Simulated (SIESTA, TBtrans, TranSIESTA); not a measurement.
# Shot noise of a hydroquinonedithiol contact between platinum chains: bounds from the conductance, Fano factor and noise power

A conductance close to one quantum can come from a single well-transmitting channel or from several poor ones. The current does not distinguish these cases, but its noise does. For a hydroquinonedithiol molecule between two platinum chains, we ask how far the conductance alone limits the noise, and what noise follows once the transmission of each channel is known.

## From a binomial process to the Fano factor

At zero temperature, a bias $V$ feeds each channel with $eV/h$ electrons per second and spin. The Pauli principle makes this incoming stream regular, so it carries no noise. Each electron is then transmitted with probability $\tau_n$ or reflected. The number transmitted is binomially distributed, and its variance per unit time is $(eV/h)\,\tau_n(1-\tau_n)$.

The one-sided noise power is $2e^2$ times this rate. Summed over channels and two equal spins, it is

$$S=2e\,\frac{2e^2}{h}\,V\sum_n\tau_n(1-\tau_n).$$

The current is $I=(2e^2/h)V\sum_n\tau_n$, so the Fano factor is

$$F=\frac{S}{2eI}=\frac{\sum_n\tau_n(1-\tau_n)}{\sum_n\tau_n}=1-\frac{1}{g}\sum_n\tau_n^2,\qquad g=\sum_n\tau_n .$$

The last form gives the bounds at fixed $g$. The sum of squares is largest when channels open fully one after another, leaving one with the fractional part $x$ of $g$. It is smallest when $N$ channels share $g$ evenly. Hence

$$F_{\min}=\frac{x(1-x)}{g},\qquad F_{\max}=1-\frac{g}{N}.$$

At temperature $\Theta$, thermal occupation of the leads adds Johnson–Nyquist noise. With $G=G_0g$ and $u=eV/2k_B\Theta$, the standard result for energy-independent transmissions is

$$S=4k_B\Theta G\,[\,1-F+F\,u\coth u\,].$$

It reduces to $4k_B\Theta G$ at zero bias and to $2eIF$ at zero temperature.

## The model junction

The transmissions come from a density-functional calculation with open boundaries. The geometry was built from typical bond lengths and not relaxed, so the numbers describe this model junction and not a measured one.

| quantity | symbol | value | unit | origin |
| --- | --- | --- | --- | --- |
| conductance in units of G₀ = 2e²/h | $g$ | 0.9747 | – | computed [1] |
| open channels of the lead per spin | $N$ | 4 | – | computed [1] |
| eigenchannel transmission 1 | $\tau_1$ | 0.969 | – | computed [1] |
| eigenchannel transmission 2 | $\tau_2$ | 0.00415 | – | computed [1] |
| bias | $V$ | 20 | mV | chosen condition |
| temperature | $\Theta$ | 10 | K | chosen condition |
| level of the transmission function | $\text{level}$ | PBE, DZP atomic-orbital basis | – | computed [1] |

[1] Computed: TBtrans 5.4.2, PBE, numerical atomic orbitals (DZP), PseudoDojo norm-conserving files converted to PSML; open system by non-equilibrium Green functions.

Constants: $G_0$ = 7.7481×10⁻⁵ S; $k_B$ = 8.6173×10⁻⁵ eV/K; $k_B$ = 1.3806×10⁻²³ J/K.

## What the conductance allows

Since $g$ is below one, its fractional part is $g$ itself:

$$x=0.9747-0=0.975.$$

The lower bound is

$$F_{\min}=\frac{0.975\times(1-0.975)}{0.9747}=0.0250.$$

For $g<1$ the formula is simply $1-g$, again about 0.025. Rounding $x$ before subtracting it from one affects only the last figure.

With the four open channels of the lead, the upper bound is

$$F_{\max}=1-\frac{0.9747}{4}=0.756.$$

## What the eigenchannels give

The two listed transmissions add up to

$$\sum\tau=0.969+0.00415=0.9731.$$

Their noise terms are

$$0.969\times(1-0.969)=0.03004,\qquad 0.00415\times(1-0.00415)=0.004133,$$

with the sum $0.0342$. The Fano factor is therefore

$$F=\frac{0.0342}{0.9731}=0.0351.$$

The second channel carries less than half a per cent of the current but supplies about an eighth of the noise term.

## Current and noise power

At 20 mV the current is

$$I=7.7481\times10^{-5}\ \mathrm{S}\times0.9747\times20\times10^{-3}\ \mathrm{V}\times10^{6}\ \mathrm{\mu A/A}=1.51\ \mathrm{\mu A}.$$

The ratio of bias to twice the thermal energy, with $k_B$ in eV/K, is

$$u=\frac{20\times10^{-3}}{2\times8.6173\times10^{-5}\times10}=11.6.$$

The thermal noise, with $k_B$ in J/K, is

$$S_0=4\times1.3806\times10^{-23}\times10\times7.7481\times10^{-5}\times0.9747=4.17\times10^{-26}\ \mathrm{A^2/Hz}.$$

The unit follows from $\mathrm{J\,S}=\mathrm{A^2\,s}$. With $\coth u=1.000$ and $Fu=0.4072$, the total is

$$S=4.17\times10^{-26}\times(1-0.0351+0.4072)=5.72\times10^{-26}\ \mathrm{A^2/Hz}.$$

The bias adds only $1.55\times10^{-26}\ \mathrm{A^2/Hz}$, about a quarter of the total, although $eV$ is more than twenty times $k_B\Theta$. The nearly open channel keeps the shot noise small. The added part equals the thermal part when $F(u-1)=1$, which at this bias requires cooling to roughly 4 K.

## How tight the bounds are

| quantity | estimate | reference | unit | estimate less reference |
| --- | --- | --- | --- | --- |
| least Fano factor from g alone, for spin-degenerate channels, against the eigenchannel value | 0.0250 | 0.0363 (a) | – | −0.0113 |
| greatest Fano factor from g and N alone, against the eigenchannel value | 0.756 | 0.0363 (a) | – | +0.720 |

(a) Full calculation, as in [1].

The reference is the Fano factor from the transmission eigenvalues of the same calculation, including weaker channels than the two listed. It must lie between the bounds by construction. The comparison therefore shows how much $g$ reveals about the noise, and not how well the calculation describes a real contact.

The conductance alone leaves a range from about 0.025 to 0.76, and the eigenchannel value lies close to its lower end. Its distance from $F_{\min}$ can be traced. If a small part $\epsilon$ of $g$ sits in weak channels, then $\sum\tau_n^2\approx(g-\epsilon)^2$, and to first order $F\approx1-g+2\epsilon$. Here $\epsilon=g-\tau_1=0.0057$, which raises $F$ by about 0.011 and accounts for the gap.

Weak channels also explain why the two listed transmissions give 0.0351 and the reference is 0.0363. The listed pair falls short of $g$ by 0.0016, and a weak channel adds almost its whole transmission to the noise sum. This accounts for the difference within the rounding of $\tau_1$. The effect on $S$ is about one per cent.

## How far to trust the small Fano factor

For one dominant channel, $F\approx1-\tau_1$. Lowering $\tau_1$ by 0.1 reduces the current by a tenth but roughly quadruples $F$. The Fano factor is thus much less secure than the current.

The functional matters here. In the full calculation the transmission at the Fermi level is close to one and varies slowly with energy, as near the top of a broad resonance. A semilocal functional places the molecule's frontier levels too close together; a wider separation could move the resonance away from the Fermi level and lower the transmission. The missing image charges would narrow the true separation and offset part of this error. If, for example, the true conductance were ten times smaller, $F$ would be about 0.9, and the contact would be almost as noisy as a tunnel junction.

Magnetic moments may form in the platinum chains and split the channels by spin. For the same $g$, the least noise then has one spin fully open and the other at $2g-1$:

$$F_{\min}^{\text{spin}}=\frac{(2g-1)(1-g)}{g}.$$

Near $g=1$ this is only a few per cent below $1-g$, so the lower bound hardly changes, and a noise below the spin-degenerate bound, which would reveal spin splitting, would be hard to resolve in this contact.

The model also takes transport as elastic and the transmissions as constant over the bias window. Vibrations whose quantum is smaller than $eV$ can be excited at the chosen bias, and above their thresholds inelastic scattering changes the noise. Constant transmission is a good assumption for the current here: in the full calculation, averaging over the thermal window of room temperature, which is wider than the bias window, changes the conductance by less than one per cent.

## A neighbouring quantity

The same binomial process fixes the skewness of the transmitted charge. A nearly open channel is a regular stream with rare gaps, so its counts are skewed towards low values. A weak channel passes rare electrons, and its counts are skewed towards high values. Conductance and noise together determine at most two transmissions; a measured skewness would test whether two channels are enough to describe the contact.

Measured cost of this study's runs, whether or not they are used above (PBE, k-mesh 1×1×2, basis DZP, transverse mesh 1×1), all on 2 MPI ranks of Arm Neoverse V2, shared host:

| program | run | formula | atoms | runs | wall time |
| --- | --- | --- | --- | --- | --- |
| SIESTA | SCF | Pt | 4 | 1 | 11 s |
| TranSIESTA | SCF | H2Pt6C3SO | 26 | 5 | 48 to 86 s each |
| TBtrans | transmission | H2Pt6C3SO | 26 | 1 | 4.8 s |

Each time is that of one step. Some steps read the files of earlier runs, which need not all be listed here.
